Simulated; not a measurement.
# CaMg2PN (built on the sites of a database entry of CaMg2N2): cost and accuracy of phonon frequencies, part 2 of 3

Aim: how much do the phonons of CaMg2PN (built on the sites of a database entry of CaMg2N2) hang on the functional and the potentials, and what does each cost?

DFT PBEsol, scalar-relativistic, plane waves, PAW (the session's first sound run).

So far, highest optical mode at the zone centre (no LO-TO term) (cm⁻¹): step 5 (phonons at this level, cutoff 420 eV, task phonons by …) 420.

The structure was built from a prototype and need not be the compound's stable phase.

## 6. Relaxation at the next level, cutoff 420 eV, level LDA, PAW

LDA is the simplest rung. It overbinds, so a smaller cell is to be expected. The cell is relaxed at this level first, starting from the base cell; the level goes from PBEsol, PAW to LDA, PAW.

This step: DFT LDA, scalar-relativistic, plane waves, PAW.

File input.yaml:

```yaml
crystal:
  lattice:
    - [3.8940244175, 0.0, 0.0]
    - [-1.9470122087, 3.3723240685, 0.0]
    - [0.0, 0.0, 6.469181599]
  atoms:
    - { symbol: Ca, position: [0.0, 0.0, 0.5211725494] }
    - { symbol: Mg, position: [0.3333333333, 0.6666666667, 0.8402146906] }
    - { symbol: Mg, position: [0.6666666667, 0.3333333333, 0.1066251025] }
    - { symbol: P, position: [0.3333333333, 0.6666666667, 0.258564674] }
    - { symbol: "N", position: [0.6666666667, 0.3333333333, 0.7734229833] }
kpoints:
  mp_grid: { grid: [9, 9, 4] }
hamiltonian:
  xc: lda
scf:
  occupations: { method: fixed }
output:
  forces: true
  stress: true
  eigenvalues: true
relax:
  adjacent_minimum: "off"
  f_tol: 0.001
  max_steps: 60
  cell: { stress_tol: 0.01 }
```

The run is started by

```sh
> dft run input.yaml --threads 8 --pin off --max-ram 14336MiB --backend cpu --events-out ev --progress --plain --runs-dir out
```

Run time: 12 s. Hardware: 8 threads of Arm Neoverse V2, shared host; peak memory 0.56 GiB; 82 s of CPU time.

The steps of the relaxation:

```
step  energy less that of the first step (eV)  largest force component (eV/Å)  pressure (GPa)  volume (Å³)
   1                                   0.0000                          0.0938           -2.81        84.95
   2                                  -0.0209                          0.2579            0.47        81.09
   3                                  -0.0302                          0.0114           -0.03        81.94
   4                                  -0.0303                          0.0103            0.00        81.90
   5                                  -0.0303                          0.0029            0.00        81.90
   6                                  -0.0303                          0.0007            0.00        81.90
  7*                                  -0.0277                          0.0008           -0.04        81.90
   8                                  -0.0278                          0.0020            0.00        81.85
   9                                  -0.0278                          0.0004            0.00        81.85
 10*                                  -0.0277                          0.0004            0.00        81.85
```

Relaxation steps marked * repeat the geometry before them on a plane-wave basis chosen anew for their cell, so energy and pressure can jump there.

The run keeps the 6 symmetry operations that it works with, so distortions that break them were not tested.

```
conventional cell, symmetrised  before  after  change
                         a (Å)   3.894  3.849  -1.2 %
                         b (Å)   3.894  3.849  -1.2 %
                         c (Å)   6.469  6.381  -1.4 %
              volume (Å³/atom)   16.99  16.37  -3.6 %
```

The atoms that moved most (Å, as changes of fractional coordinates times the final cell):

```
atom     dx     dy      dz  length
 Ca1  0.000  0.000   0.010   0.010
  N5  0.000  0.000  -0.006   0.006
 Mg2  0.000  0.000  -0.006   0.006
```

The relaxed structure:

```
Ca Mg P N
1.0
     3.84873    0.00000    0.00000
    -1.92436    3.33310    0.00000
     0.00000    0.00000    6.38084
Ca Mg P N
1 2 1 1
Direct
  0.00000 0.00000 0.52276
  0.33333 0.66667 0.83930
  0.66667 0.33333 0.10624
  0.33333 0.66667 0.25922
  0.66667 0.33333 0.77248
```

Numbers from this step:

```yaml
pressure: -5.27e-4 GPa
gap_on_the_k_mesh: 0.8798 eV
volume_per_atom: 16.37 Å³
direct_gap_on_mesh: 0.8798 eV
```

The volume is 16.37 Å³/atom, -3.6 % against the base level.

The cell shrank by 3.6 % in volume. First to last step the energy falls by 0.028 eV, across changes of basis; the largest move, 0.010 Å, is that of Ca1.

## 7. Phonons at this level, cutoff 420 eV, task phonons by linear response (run 2)

Phonons at this level's own cell.

File input.yaml:

```yaml
crystal:
  lattice:
    - [3.8487270024, 0.0, 0.0]
    - [-1.9243635012, 3.3330953564, 0.0]
    - [0.0, 0.0, 6.3808381828]
  atoms:
    - { symbol: Ca, position: [0.0, 0.0, 0.5227585766] }
    - { symbol: Mg, position: [0.3333333333, 0.6666666667, 0.8392964817] }
    - { symbol: Mg, position: [0.6666666667, 0.3333333333, 0.1062389812] }
    - { symbol: P, position: [0.3333333333, 0.6666666667, 0.2592223565] }
    - { symbol: "N", position: [0.6666666667, 0.3333333333, 0.7724836039] }
kpoints:
  mp_grid: { grid: [9, 9, 4] }
hamiltonian:
  xc: lda
scf:
  occupations: { method: fixed }
output:
  eigenvalues: true
phonons:
  method: dfpt
  dielectric: true
  rigid_motions: translations
```

It took 71 s on 8 threads; peak memory 2.4 GiB; 8.8 min of CPU time.

Without the LO-TO term. Patterns of degenerate modes are one choice out of their space. Modes at Γ, with each element's share of the kinetic energy:

```
mode  frequency (cm⁻¹)  symmetry  Ca %  Mg %  P %  N %
   1               0.0  acoustic    30    36   23   10
   2               0.0  acoustic    30    36   23   10
   3               0.0  acoustic    30    36   23   10
   4             176.8         E    62    16    1   21
   5             176.8         E    62    16    1   21
   6             224.7         E     6    44   36   15
   7             224.7         E     6    44   36   15
   8             249.6        A1    36    18   39    8
   9             296.5        A1    31    52    8    9
  10             297.4         E     2    45    0   53
  11             297.4         E     2    45    0   53
  12             363.0        A1     0    72   26    2
  13             397.5         E     1    59   40    0
  14             397.5         E     1    59   40    0
  15             435.0        A1     3    22    4   71
```

The highest optical mode at the zone centre (no LO-TO term) is 435.0 cm⁻¹, +14.9 cm⁻¹ against the base run, at a volume -3.6 % from the base. Acoustic zeros apart, the lowest mode solved is real, 177 cm⁻¹.

The log warns of the k mesh: “the force constants stand on the 9×9×4 k-mesh, whose period is 9.24 times the interband length at k = (0.0000, 0.0000, 0.0000), direct gap 0.880 eV, under 14: take them and everything formed from them as unconverged”.

## 8. Relaxation at the next level, cutoff 420 eV, level PBE, PAW

PBE is the common GGA; it tends to give cells a little large. The cell is relaxed at this level first, starting from the base cell; the level goes from PBEsol, PAW to PBE, PAW.

This step: DFT PBE, scalar-relativistic, plane waves, PAW.

File input.yaml:

```yaml
crystal:
  lattice:
    - [3.8940244175, 0.0, 0.0]
    - [-1.9470122087, 3.3723240685, 0.0]
    - [0.0, 0.0, 6.469181599]
  atoms:
    - { symbol: Ca, position: [0.0, 0.0, 0.5211725494] }
    - { symbol: Mg, position: [0.3333333333, 0.6666666667, 0.8402146906] }
    - { symbol: Mg, position: [0.6666666667, 0.3333333333, 0.1066251025] }
    - { symbol: P, position: [0.3333333333, 0.6666666667, 0.258564674] }
    - { symbol: "N", position: [0.6666666667, 0.3333333333, 0.7734229833] }
kpoints:
  mp_grid: { grid: [9, 9, 4] }
hamiltonian:
  xc: pbe
scf:
  occupations: { method: fixed }
output:
  forces: true
  stress: true
  eigenvalues: true
relax:
  adjacent_minimum: "off"
  f_tol: 0.001
  max_steps: 60
  cell: { stress_tol: 0.01 }
```

Run time: 12 s. Hardware: 8 threads; peak memory 0.57 GiB; 82 s of CPU time.

Step by step:

```
step  energy less that of the first step (eV)  largest force component (eV/Å)  pressure (GPa)  volume (Å³)
   1                                   0.0000                          0.0610            2.19        84.95
   2                                  -0.0053                          0.2411           -0.46        88.57
   3                                  -0.0161                          0.0270            0.02        87.57
   4                                  -0.0162                          0.0119            0.01        87.54
   5                                  -0.0162                          0.0038            0.00        87.56
   6                                  -0.0162                          0.0046           -0.01        87.56
   7                                  -0.0162                          0.0009            0.00        87.56
  8*                                  -0.0183                          0.0010            0.03        87.56
   9                                  -0.0183                          0.0002            0.00        87.60
 10*                                  -0.0183                          0.0002            0.00        87.60
```

Relaxation steps marked * repeat the geometry before them on a plane-wave basis chosen anew for their cell, so energy and pressure can jump there.

Forces are held to the 6 operations that the run works with; a distortion that breaks them can't arise in this run.

```
conventional cell, symmetrised  before  after  change
                         a (Å)   3.894  3.930  +0.9 %
                         b (Å)   3.894  3.930  +0.9 %
                         c (Å)   6.469  6.550  +1.3 %
              volume (Å³/atom)   16.99  17.52  +3.1 %
```

The atoms that moved most (Å, as changes of fractional coordinates times the final cell):

```
atom     dx     dy      dz  length
  P4  0.000  0.000  -0.015   0.015
  N5  0.000  0.000   0.014   0.014
 Mg2  0.000  0.000   0.010   0.010
 Ca1  0.000  0.000  -0.009   0.009
```

Final coordinates:

```xyz
5
Lattice="3.9297 0.0000 0.0000 -1.9649 3.4032 0.0000 0.0000 0.0000 6.5502" Properties=species:S:1:pos:R:3 pbc="T T T"
Ca    0.0000    0.0000    3.4043
Mg    0.0000    2.2688    5.5140
Mg    1.9649    1.1344    0.6979
P     0.0000    2.2688    1.6788
N     1.9649    1.1344    5.0803
```

The volume is 17.52 Å³/atom, +3.1 % against the base level.

## 9. Phonons at this level, cutoff 420 eV, task phonons by linear response (run 3)

File input.yaml:

```yaml
crystal:
  lattice:
    - [3.9297128897, 0.0, 0.0]
    - [-1.9648564448, 3.4032311921, 0.0]
    - [0.0, 0.0, 6.5501610572]
  atoms:
    - { symbol: Ca, position: [0.0, 0.0, 0.5197352562] }
    - { symbol: Mg, position: [0.3333333333, 0.6666666667, 0.8418110133] }
    - { symbol: Mg, position: [0.6666666667, 0.3333333333, 0.1065495767] }
    - { symbol: P, position: [0.3333333333, 0.6666666667, 0.2563066416] }
    - { symbol: "N", position: [0.6666666667, 0.3333333333, 0.775597512] }
kpoints:
  mp_grid: { grid: [9, 9, 4] }
hamiltonian:
  xc: pbe
scf:
  occupations: { method: fixed }
output:
  eigenvalues: true
phonons:
  method: dfpt
  dielectric: true
  rigid_motions: translations
```

Elapsed: 54 s, on 8 threads; peak memory 1.7 GiB; 6.6 min of CPU time.

Without the LO-TO term. Patterns of degenerate modes are one choice out of their space. The modes at Γ (shares of kinetic energy by element, %):

```
mode  frequency (cm⁻¹)  symmetry  Ca %  Mg %  P %  N %
   1               0.0  acoustic    30    36   23   10
   2               0.0  acoustic    30    36   23   10
   3               0.0  acoustic    30    36   23   10
   4             159.9         E    61    14    1   24
   5             159.9         E    61    14    1   24
   6             215.5         E     5    43   37   15
   7             215.5         E     5    43   37   15
   8             232.2        A1    43    12   35   10
   9             268.4         E     3    47    0   50
  10             268.4         E     3    47    0   50
  11             285.8        A1    23    56   12    9
  12             345.4        A1     0    73   25    2
  13             377.0         E     0    60   39    0
  14             377.0         E     0    60   39    0
  15             413.0        A1     4    22    4   69
```

The highest optical mode at the zone centre (no LO-TO term) is 413.0 cm⁻¹, -7.1 cm⁻¹ against the base run, at a volume +3.1 % from the base. Acoustic zeros apart, the lowest mode solved is real, 160 cm⁻¹.

The log warns of the k mesh: “the force constants stand on the 9×9×4 k-mesh, whose period is 9.07 times the interband length at k = (0.0000, 0.0000, 0.0000), direct gap 0.770 eV, under 14: take them and everything formed from them as unconverged”.

## 10. Relaxation at the next level, cutoff 500 eV, level r2SCAN, PAW

The meta-GGA r2SCAN uses the kinetic energy density and often gives cells nearer experiment than a GGA. The cell is relaxed at this level first, starting from the base cell; the level goes from PBEsol, PAW to r2SCAN, PAW, with a cutoff of 500 eV.

This step: DFT r2SCAN, scalar-relativistic, plane waves, PAW.

File input.yaml:

```yaml
crystal:
  lattice:
    - [3.8940244175, 0.0, 0.0]
    - [-1.9470122087, 3.3723240685, 0.0]
    - [0.0, 0.0, 6.469181599]
  atoms:
    - { symbol: Ca, position: [0.0, 0.0, 0.5211725494] }
    - { symbol: Mg, position: [0.3333333333, 0.6666666667, 0.8402146906] }
    - { symbol: Mg, position: [0.6666666667, 0.3333333333, 0.1066251025] }
    - { symbol: P, position: [0.3333333333, 0.6666666667, 0.258564674] }
    - { symbol: "N", position: [0.6666666667, 0.3333333333, 0.7734229833] }
kpoints:
  mp_grid: { grid: [9, 9, 4] }
hamiltonian:
  xc: r2scan
scf:
  occupations: { method: fixed }
output:
  forces: true
  stress: true
  eigenvalues: true
relax:
  adjacent_minimum: "off"
  f_tol: 0.001
  max_steps: 60
  cell: { stress_tol: 0.01 }
```

Elapsed: 18 s, on 8 threads; peak memory 0.67 GiB; 2.2 min of CPU time.

Relaxation path:

```
step  energy less that of the first step (eV)  largest force component (eV/Å)  pressure (GPa)  volume (Å³)
   1                                   0.0000                          0.2097            0.85        84.95
   2                                   0.0015                          0.1886           -0.68        87.10
   3                                  -0.0064                          0.0311           -0.01        86.12
   4                                  -0.0065                          0.0133           -0.03        86.11
   5                                  -0.0065                          0.0039           -0.01        86.09
   6                                  -0.0065                          0.0010            0.00        86.08
  7*                                  -0.0067                          0.0010            0.00        86.08
```

Relaxation steps marked * repeat the geometry before them on a plane-wave basis chosen anew for their cell, so energy and pressure can jump there. Relaxation step 2 was tried and not accepted.

The run keeps the 6 symmetry operations that it works with, so distortions that break them were not tested.

```
conventional cell, symmetrised  before  after  change
                         a (Å)   3.894  3.908  +0.4 %
                         b (Å)   3.894  3.908  +0.4 %
                         c (Å)   6.469  6.507  +0.6 %
              volume (Å³/atom)   16.99  17.22  +1.3 %
```

The atoms that moved most (Å, as changes of fractional coordinates times the final cell):

```
atom     dx     dy      dz  length
  P4  0.000  0.000  -0.025   0.025
  N5  0.000  0.000   0.015   0.015
 Mg2  0.000  0.000   0.014   0.014
```

Final coordinates:

```xyz
5
Lattice="3.9084 0.0000 0.0000 -1.9542 3.3848 0.0000 0.0000 0.0000 6.5073" Properties=species:S:1:pos:R:3 pbc="T T T"
Ca    0.0000    0.0000    3.3911
Mg    0.0000    2.2565    5.4814
Mg    1.9542    1.1283    0.6901
P     0.0000    2.2565    1.6579
N     1.9542    1.1283    5.0479
```

The volume is 17.22 Å³/atom, +1.3 % against the base level.

The cell grew by 1.3 % in volume. From the first step to the last the energy fell by 0.007 eV, across changes of basis, and the largest move was 0.025 Å (P4).

## 11. Phonons at this level, cutoff 500 eV, task phonons by linear response

File input.yaml:

```yaml
crystal:
  lattice:
    - [3.9083769721, 0.0, 0.0]
    - [-1.954188486, 3.3847537454, 0.0]
    - [0.0, 0.0, 6.507313722]
  atoms:
    - { symbol: Ca, position: [0.0, 0.0, 0.52111813] }
    - { symbol: Mg, position: [0.3333333333, 0.6666666667, 0.8423434937] }
    - { symbol: Mg, position: [0.6666666667, 0.3333333333, 0.1060458877] }
    - { symbol: P, position: [0.3333333333, 0.6666666667, 0.2547677375] }
    - { symbol: "N", position: [0.6666666667, 0.3333333333, 0.7757247508] }
kpoints:
  mp_grid: { grid: [9, 9, 4] }
hamiltonian:
  xc: r2scan
scf:
  occupations: { method: fixed }
output:
  eigenvalues: true
phonons:
  method: dfpt
  dielectric: true
  rigid_motions: translations
```

Run time: 3.4 min. Hardware: 8 threads; peak memory 5.7 GiB.

The highest optical mode at the zone centre (no LO-TO term) is 438.1 cm⁻¹, +18.0 cm⁻¹ against the base run, at a volume +1.3 % from the base. Acoustic zeros apart, the lowest mode solved is real, 171 cm⁻¹.

The log warns of the k mesh: “the force constants stand on the 9×9×4 k-mesh, whose period is 10.11 times the interband length at k = (0.0000, 0.0000, 0.0000), direct gap 1.304 eV, under 14: take them and everything formed from them as unconverged”.

## 12. Relaxation at the next level, cutoff 500 eV, level r2SCAN+rVV10, PAW

The meta-GGA r2SCAN uses the kinetic energy density and often gives cells nearer experiment than a GGA. The rVV10 kernel adds long-range dispersion to the meta-GGA, which matters where layers or molecules are weakly bound. The cell is relaxed at this level first, starting from the base cell; the level goes from PBEsol, PAW to r2SCAN+rVV10, PAW, with a cutoff of 500 eV. More than one thing changes, so a shift can't be laid on one alone.

This step: DFT r2SCAN+rVV10, scalar-relativistic, plane waves, PAW.

File input.yaml:

```yaml
crystal:
  lattice:
    - [3.8940244175, 0.0, 0.0]
    - [-1.9470122087, 3.3723240685, 0.0]
    - [0.0, 0.0, 6.469181599]
  atoms:
    - { symbol: Ca, position: [0.0, 0.0, 0.5211725494] }
    - { symbol: Mg, position: [0.3333333333, 0.6666666667, 0.8402146906] }
    - { symbol: Mg, position: [0.6666666667, 0.3333333333, 0.1066251025] }
    - { symbol: P, position: [0.3333333333, 0.6666666667, 0.258564674] }
    - { symbol: "N", position: [0.6666666667, 0.3333333333, 0.7734229833] }
kpoints:
  mp_grid: { grid: [9, 9, 4] }
hamiltonian:
  xc: r2scan
  dispersion: rvv10
scf:
  occupations: { method: fixed }
output:
  forces: true
  stress: true
  eigenvalues: true
relax:
  adjacent_minimum: "off"
  f_tol: 0.001
  max_steps: 60
  cell: { stress_tol: 0.01 }
```

Elapsed: 25 s, on 8 threads; peak memory 0.71 GiB; 3.1 min of CPU time.

(Continued in part 3 of 3.)

[Logs are printed without paths, hosts, clocks, repeated set-up lines and the standing remarks that a program may print on its own settings, such as how far it seeks lower states.]

[Hosts, paths, dates, database ids (printed as entryN), source tags and the programs' standing remarks are cut or masked in the printed files.]
